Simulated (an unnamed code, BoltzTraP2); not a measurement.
# SrTlI3 (invented, perovskite type): deformation potentials from strained cells

What does a small strain do to the gap and valleys of SrTlI3 (invented, perovskite type)? The cell was relaxed beforehand at this level; its volume lies 20.5 % under that of the starting entry.

Program: the unnamed code. Level of theory: DFT PBEsol, scalar-relativistic, plane waves, PAW. Results are calculated unless marked as measured.

### Step 1. The structure

The structure is cubic, space group Pm-3m (No. 221). Conventional cell: a = 6.263 Å, b = 6.263 Å, c = 6.263 Å, α = 90.00°, β = 90.00°, γ = 90.00°. Nearest to Tl lie 12 I at 4.43 Å. Nearest to Sr lie 6 I at 3.13 Å. Nearest to I lie 2 Sr at 3.13 Å. Farther neighbours and most contacts between anions are not listed.

### Step 2. Tighter thresholds

The runs that follow take small differences, which need a base closer to rest than an ordinary relaxation gives.

Contents of input.yaml:

```yaml
crystal:
  lattice:
    - [6.2629892074, 0.0, 0.0]
    - [0.0, 6.2629892074, 0.0]
    - [0.0, 0.0, 6.2629892074]
  atoms:
    - { symbol: Tl, position: [0.0, 0.0, 0.0] }
    - { symbol: Sr, position: [0.5, 0.5, 0.5] }
    - { symbol: I, position: [0.5, 0.5, 0.0] }
    - { symbol: I, position: [0.5, 0.0, 0.5] }
    - { symbol: I, position: [0.0, 0.5, 0.5] }
kpoints:
  mp_grid: { grid: [6, 6, 6] }
hamiltonian:
  xc: pbesol
scf:
  occupations: { method: fixed }
output:
  forces: true
  stress: true
  eigenvalues: true
relax:
  adjacent_minimum: "off"
  f_tol: 0.001
  max_steps: 60
  cell: { stress_tol: 0.01 }
```

The run is started by

```console
> dft run input.yaml --threads 4 --pin off --max-ram 9216MiB --backend cpu --events-out ev --progress --plain --runs-dir out
```

Numbers of over 12 decimals in the logs are rounded to 6 here.

Output:

```text
Engine: dft, x86_64-unknown-linux-gnu
Pseudopotentials: kind: paw
Pseudopotential: Tl, paw, valence charge 13, recommended cutoff 420 eV (normal), Tl.paw
Pseudopotential: Sr, paw, valence charge 10, recommended cutoff 420 eV (normal), Sr.paw
Pseudopotential: I, paw, valence charge 17, recommended cutoff 420 eV (normal), I.paw
Functional definition: PBEsol
  exchange = pbesol_x
[...]
F+E_penalty+E_count = -37090.09444635 eV   max|allowed force component| = 1.722e-29 eV/Å   (the final SCF, on the basis selected at the relaxed cell)
  cell:  # Å, volume = 245.5520 Å³
    - [6.262021, 0, 0]
    - [0, 6.262021, 0.0]
    - [0, 0.0, 6.262021]
  atoms:
    - { symbol: Tl, position: [0, 0, 0] }
    - { symbol: Sr, position: [0.5, 0.5, 0.5] }
    - { symbol: I, position: [0.5, 0.5, 0] }
    - { symbol: I, position: [0.5, 0, 0.5] }
    - { symbol: I, position: [0, 0.5, 0.5] }
[key lines of the parts left out:]
SCF converged after 7 iterations
Free energy (F): -37090.094446 eV
Fermi energy:    3.082660 eV
P = ⅓ Tr σ = -0.0091 GPa (-0.091 kbar)
```

Elapsed: 10 s, on 4 threads of Intel Xeon 6975P-C (Granite Rapids), shared host; peak memory 0.75 GiB.

Little changed from the start: no atom moved by 0.005 Å and no cell edge by 0.1 %.

This step gave:

```
free energy                         : -37090.0944 eV
pressure                            : -0.009117 GPa
energy per atom                     : -7418.0189 eV
volume per atom                     : 49.11 Å³
VBM k                               : -0.5, -0.5, -0.5
CBM k                               : 0, 0, -0.5
gap on the ground-state mesh        : 2.470 eV
direct gap on the ground-state mesh : 2.811 eV
```

### Step 3. Curvature at the band edges

The curvature is taken from levels at small steps around each extremum, in 13 directions and at two step lengths.

Contents of input.yaml:

```yaml
crystal:
  lattice:
    - [6.2620206224, 0.0, 0.0]
    - [0.0, 6.2620206224, 0.0]
    - [0.0, 0.0, 6.2620206224]
  atoms:
    - { symbol: Tl, position: [0.0, 0.0, 0.0] }
    - { symbol: Sr, position: [0.5, 0.5, 0.5] }
    - { symbol: I, position: [0.5, 0.5, 0.0] }
    - { symbol: I, position: [0.5, 0.0, 0.5] }
    - { symbol: I, position: [0.0, 0.5, 0.5] }
kpoints:
  mp_grid: { grid: [6, 6, 6] }
hamiltonian:
  xc: pbesol
scf:
  occupations: { method: gaussian, width: 0.01 }
  n_extra_bands: 11
output:
  eigenvalues: true
  eigenstates:
    kpoints:
      - [0.0, 0.0, -0.5]
      - [0.007973052, 0.0, -0.5]
      - [0.0, 0.007973052, -0.5]
      - [0.0, 0.0, -0.492026948]
      - [0.005637799, 0.005637799, -0.5]
      - [0.005637799, -0.005637799, -0.5]
      - [0.005637799, 0.0, -0.494362201]
      - [0.005637799, 0.0, -0.505637799]
      [... 257 more points cut here ...]
checkpoint:
  read: start.run
  write: ck
  compress: false
  write_wavefunctions: false
  write_every: 100000
```

Output:

```text
Warning: checkpoint.read: basis.xc_grid differs: saved 2, current 1 (points along each axis for each point of the dense box; where the key is left out runs that use forces, runs that use the stress, dielectric runs by a finite field, finite-displacement phonons, runs of phonons.displacement_patterns under a GGA or a meta-GGA, phonons by method: dfpt, dielectric runs by the response, runs on support functions, runs on [...]
[...]
--- Band table (eV; the first three rows and the last of 20) ---
  k-point 0: bands = [... 33 lower, 2.4995, 2.7626, 2.7626, 2.7626, 6.7415, 6.7415, 6.7415, 7.1245, ... 7 higher]
  k-point 1: bands = [... 33 lower, 2.4676, 2.5449, 2.7261, 2.7261, 6.3214, 6.6141, 6.6141, 7.1483, ... 7 higher]
  k-point 2: bands = [... 33 lower, 2.2860, 2.4060, 2.7096, 2.7096, 5.7726, 6.4247, 6.4247, 7.1986, ... 7 higher]
  k-point 19: bands = [... 33 lower, 1.6424, 3.0827, 3.0827, 3.0827, 6.6938, 6.6938, 6.6938, 8.8202, ... 7 higher]
[key lines of the parts left out:]
SCF converged after 3 iterations
Free energy (F): -37090.094494 eV
Fermi energy:    4.317672 eV
```

Elapsed: 24 s, on 4 threads; peak memory 1.7 GiB; 95 s of CPU time.

Numbers from this step:

```yaml
free_energy: -37090.0945 eV
gap: 2.47 eV
least_direct_gap_at_the_extrema: 2.811 eV
```

Principal masses from central differences at 0.008 and 0.03 1/Å; none where several bands meet, where no mass tensor could be fitted or where the gap at the point is too small for a parabola. Band extrema:

```csv
band,point,k1,k2,k3,valleys in the zone,degeneracy,E - E_VBM (eV),direct gap there (eV),m1 (m_e),m2 (m_e),m3 (m_e),DOS mass of one valley (m_e),conductivity mass (m_e),non-parabolicity (1/eV)
conduction,X,0,0,-0.5,3,1,2.47,2.839,0.464,0.537,0.537,0.512,0.51,-
conduction,Γ-R 0.49,0.2432,0.2432,0.2432,8,1,2.623,2.948,0.37,0.881,0.881,0.66,0.603,-
conduction,M,0,-0.5,-0.5,3,1,2.807,2.811,0.531,0.964,0.964,0.79,0.758,-
valence,R,-0.5,-0.5,-0.5,1,3,0,3.611,-,-,-,-,-,-
valence,Γ,0,0,0,1,3,-0.3201,3.979,-,-,-,-,-,-
```

The refined gap is 2.470 eV, within a few meV of the value on the ground-state mesh. The valence top is threefold here, which spin–orbit coupling would split.

### Step 4. Strained cell: uniform, +0.5 %

Uniform scaling of the cell gives the volume potentials and the stiffness against it.

The cell differs from the one that the last finished run ended in (a 6.262 → 6.293 Å, b 6.262 → 6.293 Å, c 6.262 → 6.293 Å).

Contents of input.yaml:

```yaml
crystal:
  lattice:
    - [6.2933307255, 0.0, 0.0]
    - [0.0, 6.2933307255, 0.0]
    - [0.0, 0.0, 6.2933307255]
  atoms:
    - { symbol: Tl, position: [0.0, 0.0, 0.0] }
    - { symbol: Sr, position: [0.5, 0.5, 0.5] }
    - { symbol: I, position: [0.5, 0.5, 0.0] }
    - { symbol: I, position: [0.5, 0.0, 0.5] }
    - { symbol: I, position: [0.0, 0.5, 0.5] }
kpoints:
  mp_grid: { grid: [4, 4, 4] }
hamiltonian:
  xc: pbesol
scf:
  occupations: { method: gaussian, width: 0.01 }
  n_extra_bands: 9
output:
  forces: true
  stress: true
  eigenvalues: true
  eigenstates:
    kpoints:
      - [0.0, 0.0, 0.5]
      - [0.0, 0.5, 0.0]
      - [0.5, 0.0, 0.0]
      - [-0.24318565, -0.24318565, -0.24318565]
      - [-0.24318565, -0.24318565, 0.24318565]
      - [-0.24318565, 0.24318565, -0.24318565]
      - [-0.24318565, 0.24318565, 0.24318565]
      - [0.0, 0.5, 0.5]
      - [0.5, 0.0, 0.5]
      - [0.5, 0.5, 0.0]
      - [0.5, 0.5, 0.5]
  write_potential: true
  volumetric_format: npy
```

Output:

```text
[...]
Crystal: 5 atoms, lattice volume = 249.254 Å³
Basis set: ecut = 420 eV, 4945 PW (Γ), exchange–correlation on 90×90×90 points (8 copies of the dense FFT grid, shifted against one another)
Bands: 46, of which v1, the nominal top of the filled ones, is band 37 counted from 1 (36 counted from 0)
Symmetry: 48 space group operations
[...]
k-points: 10 of 64
[...]
k-point 0: bands = [... 33 lower, 2.3866, 2.6324, 2.6324, 2.6324, 6.5787, 6.5787, 6.5787, 7.0133, ... 5 higher]
  k-point 1: bands = [... 33 lower, 2.2700, 2.3259, 2.5845, 2.5845, 5.8796, 6.3611, 6.3611, 7.0609, ... 5 higher]
  k-point 2: bands = [... 33 lower, 2.1186, 2.2680, 2.5871, 2.5871, 5.4236, 6.1929, 6.1929, 7.1122, ... 5 higher]
  k-point 9: bands = [... 33 lower, 1.5379, 2.9532, 2.9532, 2.9532, 6.5329, 6.5329, 6.5329, 8.6712, ... 5 higher]
[key lines of the parts left out:]
SCF converged after 7 iterations
Free energy (F): -37090.090939 eV
Fermi energy:    4.188427 eV
P = ⅓ Tr σ = -0.2307 GPa (-2.307 kbar)
```

Elapsed: 2.6 s, on 4 threads; peak memory 0.69 GiB; 9.1 s of CPU time.

From the run's Fermi level; bands 1 to 37 are filled. Levels at the listed points:

```csv
k1,k2,k3,band 35 (eV),band 36 (eV),band 37 (eV),band 38 (eV),band 39 (eV),band 40 (eV)
0,0,0.5,-1.92,-1.601,-1.601,1.235,2.004,2.004
0,0.5,0,-1.92,-1.601,-1.601,1.235,2.004,2.004
0.5,0,0,-1.92,-1.601,-1.601,1.235,2.004,2.004
-0.2432,-0.2432,-0.2432,-1.615,-1.615,-1.551,1.388,2.16,2.16
-0.2432,-0.2432,0.2432,-1.615,-1.615,-1.551,1.388,2.16,2.16
-0.2432,0.2432,-0.2432,-1.615,-1.615,-1.551,1.388,2.16,2.16
-0.2432,0.2432,0.2432,-1.615,-1.615,-1.551,1.388,2.16,2.16
0,0.5,0.5,-2.15,-2.15,-1.24,1.571,1.934,1.934
0.5,0,0.5,-2.15,-2.15,-1.24,1.571,1.934,1.934
0.5,0.5,0,-2.15,-2.15,-1.24,1.571,1.934,1.934
0.5,0.5,0.5,-1.235,-1.235,-1.235,2.345,2.345,2.345
```

The pressure is -0.23 GPa.

The run ends at a pressure of -0.23 GPa.

### Step 5. Strained cell: uniform, -0.5 %

The opposite sign, so that central differences cancel the even orders.

The cell differs from the one that the last finished run ended in (a 6.293 → 6.231 Å, b 6.293 → 6.231 Å, c 6.293 → 6.231 Å).

input.yaml: that of step 4 with these lines changed.

```diff
@@ -2,5 +2,5 @@
   lattice:
-    - [6.2933307255, 0.0, 0.0]
-    - [0.0, 6.2933307255, 0.0]
-    - [0.0, 0.0, 6.2933307255]
+    - [6.2307105192, 0.0, 0.0]
+    - [0.0, 6.2307105192, 0.0]
+    - [0.0, 0.0, 6.2307105192]
   atoms:
```

Output:

```text
[...]
Crystal: 5 atoms, lattice volume = 241.887 Å³
Basis set: ecut = 420 eV, 4729 PW (Γ), exchange–correlation on 90×90×90 points (8 copies of the dense FFT grid, shifted against one another)
Bands: 46, of which v1, the nominal top of the filled ones, is band 37 counted from 1 (36 counted from 0)
Symmetry: 48 space group operations
[...]
k-points: 10 of 64
[...]
k-point 0: bands = [... 33 lower, 2.6153, 2.8965, 2.8965, 2.8965, 6.9074, 6.9074, 6.9074, 7.2372, ... 5 higher]
  k-point 1: bands = [... 33 lower, 2.5077, 2.5496, 2.8429, 2.8429, 6.1662, 6.6707, 6.6707, 7.2866, ... 5 higher]
  k-point 2: bands = [... 33 lower, 2.3533, 2.4872, 2.8434, 2.8434, 5.6840, 6.4914, 6.4914, 7.3398, ... 5 higher]
  k-point 9: bands = [... 33 lower, 1.7495, 3.2155, 3.2155, 3.2155, 6.8576, 6.8576, 6.8576, 8.9723, ... 5 higher]
[key lines of the parts left out:]
SCF converged after 7 iterations
Free energy (F): -37090.091143 eV
Fermi energy:    4.449739 eV
P = ⅓ Tr σ = 0.2350 GPa (2.350 kbar)
```

Wall time 2.6 s (4 threads); peak memory 0.68 GiB.

From the run's Fermi level; bands 1 to 37 are filled. Levels at the listed points:

```csv
k1,k2,k3,band 35 (eV),band 36 (eV),band 37 (eV),band 38 (eV),band 39 (eV),band 40 (eV)
0,0,0.5,-1.962,-1.606,-1.606,1.234,2.042,2.042
0,0.5,0,-1.962,-1.606,-1.606,1.234,2.042,2.042
0.5,0,0,-1.962,-1.606,-1.606,1.234,2.042,2.042
-0.2432,-0.2432,-0.2432,-1.634,-1.634,-1.569,1.387,2.212,2.212
-0.2432,-0.2432,0.2432,-1.634,-1.634,-1.569,1.387,2.212,2.212
-0.2432,0.2432,-0.2432,-1.634,-1.634,-1.569,1.387,2.212,2.212
-0.2432,0.2432,0.2432,-1.634,-1.634,-1.569,1.387,2.212,2.212
0,0.5,0.5,-2.205,-2.205,-1.239,1.572,1.98,1.98
0.5,0,0.5,-2.205,-2.205,-1.239,1.572,1.98,1.98
0.5,0.5,0,-2.205,-2.205,-1.239,1.572,1.98,1.98
0.5,0.5,0.5,-1.234,-1.234,-1.234,2.408,2.408,2.408
```

The pressure is 0.24 GPa.

The run ends at a pressure of 0.24 GPa.

### Step 6. Strained cell: along z, +0.5 %

A stretch along z lowers the symmetry: it can split degenerate edges and shift valleys on the z axis against those on x and y.

The cell differs from the one that the last finished run ended in (a 6.231 → 6.262 Å, b 6.231 → 6.262 Å, c 6.231 → 6.293 Å).

input.yaml: that of step 5 with these lines changed.

```diff
@@ -2,5 +2,5 @@
   lattice:
-    - [6.2307105192, 0.0, 0.0]
-    - [0.0, 6.2307105192, 0.0]
-    - [0.0, 0.0, 6.2307105192]
+    - [6.2620206224, 0.0, 0.0]
+    - [0.0, 6.2620206224, 0.0]
+    - [0.0, 0.0, 6.2933307255]
   atoms:
```

Output:

```text
[...]
Crystal: 5 atoms, lattice volume = 246.780 Å³
Basis set: ecut = 420 eV, 4833 PW (Γ), exchange–correlation on 90×90×90 points (8 copies of the dense FFT grid, shifted against one another)
Bands: 46, of which v1, the nominal top of the filled ones, is band 37 counted from 1 (36 counted from 0)
Symmetry: 16 space group operations
[...]
k-points: 18 of 64
[...]
k-point 0: bands = [... 33 lower, 2.4628, 2.7169, 2.7201, 2.7201, 6.6831, 6.6890, 6.6890, 7.0853, ... 5 higher]
  k-point 1: bands = [... 33 lower, 2.3473, 2.3989, 2.6735, 2.6735, 5.9767, 6.4684, 6.4684, 7.1320, ... 5 higher]
  k-point 2: bands = [... 33 lower, 2.1902, 2.3412, 2.6754, 2.6754, 5.5157, 6.2995, 6.2995, 7.1823, ... 5 higher]
  k-point 17: bands = [... 33 lower, 1.6143, 3.0358, 3.0358, 3.0462, 6.6367, 6.6416, 6.6416, 8.7684, ... 5 higher]
[key lines of the parts left out:]
SCF converged after 7 iterations
Free energy (F): -37090.092931 eV
Fermi energy:    4.276246 eV
P = ⅓ Tr σ = -0.0822 GPa (-0.822 kbar)
```

It took 4.1 s on 4 threads; peak memory 0.73 GiB; 14 s of CPU time.

From the run's Fermi level; bands 1 to 37 are filled. Levels at the listed points:

```
     k1       k2       k3  band 35 (eV)  band 36 (eV)  band 37 (eV)  band 38 (eV)  band 39 (eV)  band 40 (eV)
      0        0      0.5        -1.935        -1.601        -1.601          1.24         2.023         2.023
      0      0.5        0        -1.937        -1.607        -1.607          1.23         2.011         2.011
    0.5        0        0        -1.937        -1.607        -1.607          1.23         2.011         2.011
-0.2432  -0.2432  -0.2432        -1.625        -1.623        -1.559         1.386         2.171          2.18
-0.2432  -0.2432   0.2432        -1.625        -1.623        -1.559         1.386         2.171          2.18
-0.2432   0.2432  -0.2432        -1.625        -1.623        -1.559         1.386         2.171          2.18
-0.2432   0.2432   0.2432        -1.625        -1.623        -1.559         1.386         2.171          2.18
      0      0.5      0.5        -2.173        -2.162        -1.245         1.573         1.938         1.947
    0.5        0      0.5        -2.173        -2.162        -1.245         1.573         1.938         1.947
    0.5      0.5        0        -2.176        -2.176        -1.234         1.564         1.956         1.956
    0.5      0.5      0.5         -1.24         -1.24         -1.23         2.361         2.365         2.365
```

At this level the gap is 2.46 eV on the k-mesh of the self-consistent run, which can miss the band edges.

### Step 7. Strained cell: along z, -0.5 %

The same strain reversed: the difference of the two runs gives the linear term.

The cell differs from the one that the last finished run ended in (c 6.293 → 6.231 Å).

input.yaml: that of step 6 with these lines changed.

```diff
@@ -4,3 +4,3 @@
     - [0.0, 6.2620206224, 0.0]
-    - [0.0, 0.0, 6.2933307255]
+    - [0.0, 0.0, 6.2307105192]
   atoms:
```

Output:

```text
[...]
Crystal: 5 atoms, lattice volume = 244.324 Å³
Basis set: ecut = 420 eV, 4777 PW (Γ), exchange–correlation on 90×90×90 points (8 copies of the dense FFT grid, shifted against one another)
Bands: 46, of which v1, the nominal top of the filled ones, is band 37 counted from 1 (36 counted from 0)
Symmetry: 16 space group operations
[...]
k-points: 18 of 64
[...]
k-point 0: bands = [... 33 lower, 2.5403, 2.8059, 2.8059, 2.8094, 6.7946, 6.7946, 6.8005, 7.1610, ... 5 higher]
  k-point 1: bands = [... 33 lower, 2.4279, 2.4745, 2.7508, 2.7508, 6.0667, 6.5611, 6.5611, 7.2139, ... 5 higher]
  k-point 2: bands = [... 33 lower, 2.2788, 2.4120, 2.7521, 2.7521, 5.5898, 6.3824, 6.3824, 7.2683, ... 5 higher]
  k-point 17: bands = [... 33 lower, 1.6847, 3.1198, 3.1301, 3.1301, 6.7466, 6.7466, 6.7513, 8.8699, ... 5 higher]
[key lines of the parts left out:]
SCF converged after 7 iterations
Free energy (F): -37090.093016 eV
Fermi energy:    4.359969 eV
P = ⅓ Tr σ = 0.0729 GPa (0.729 kbar)
```

Wall time 3.8 s (4 threads); peak memory 0.72 GiB; 14 s of CPU time.

From the run's Fermi level; bands 1 to 37 are filled. Levels at the listed points:

| k1 | k2 | k3 | band 35 (eV) | band 36 (eV) | band 37 (eV) | band 38 (eV) | band 39 (eV) | band 40 (eV) |
| --- | --- | --- | --- | --- | --- | --- | --- | --- |
| 0 | 0 | 0.5 | -1.948 | -1.608 | -1.608 | 1.23 | 2.022 | 2.022 |
| 0 | 0.5 | 0 | -1.946 | -1.601 | -1.601 | 1.24 | 2.035 | 2.035 |
| 0.5 | 0 | 0 | -1.946 | -1.601 | -1.601 | 1.24 | 2.035 | 2.035 |
| -0.2432 | -0.2432 | -0.2432 | -1.628 | -1.625 | -1.562 | 1.389 | 2.192 | 2.2 |
| -0.2432 | -0.2432 | 0.2432 | -1.628 | -1.625 | -1.562 | 1.389 | 2.192 | 2.2 |
| -0.2432 | 0.2432 | -0.2432 | -1.628 | -1.625 | -1.562 | 1.389 | 2.192 | 2.2 |
| -0.2432 | 0.2432 | 0.2432 | -1.628 | -1.625 | -1.562 | 1.389 | 2.192 | 2.2 |
| 0 | 0.5 | 0.5 | -2.194 | -2.183 | -1.234 | 1.571 | 1.966 | 1.975 |
| 0.5 | 0 | 0.5 | -2.194 | -2.183 | -1.234 | 1.571 | 1.966 | 1.975 |
| 0.5 | 0.5 | 0 | -2.179 | -2.179 | -1.245 | 1.58 | 1.957 | 1.957 |
| 0.5 | 0.5 | 0.5 | -1.24 | -1.23 | -1.23 | 2.387 | 2.387 | 2.391 |

The run ends at a pressure of 0.07 GPa.

(Continued in part 2 of 2.)

[Launcher and loader lines and one remark on files are left out of these logs.]

[Logs are printed without paths, hosts, clocks, repeated set-up lines and the standing remarks that a program may print on its own settings, such as how far it seeks lower states.]

[Hosts, paths, dates, database ids (printed as entryN), source tags and the programs' standing remarks are cut or masked in the printed files.]
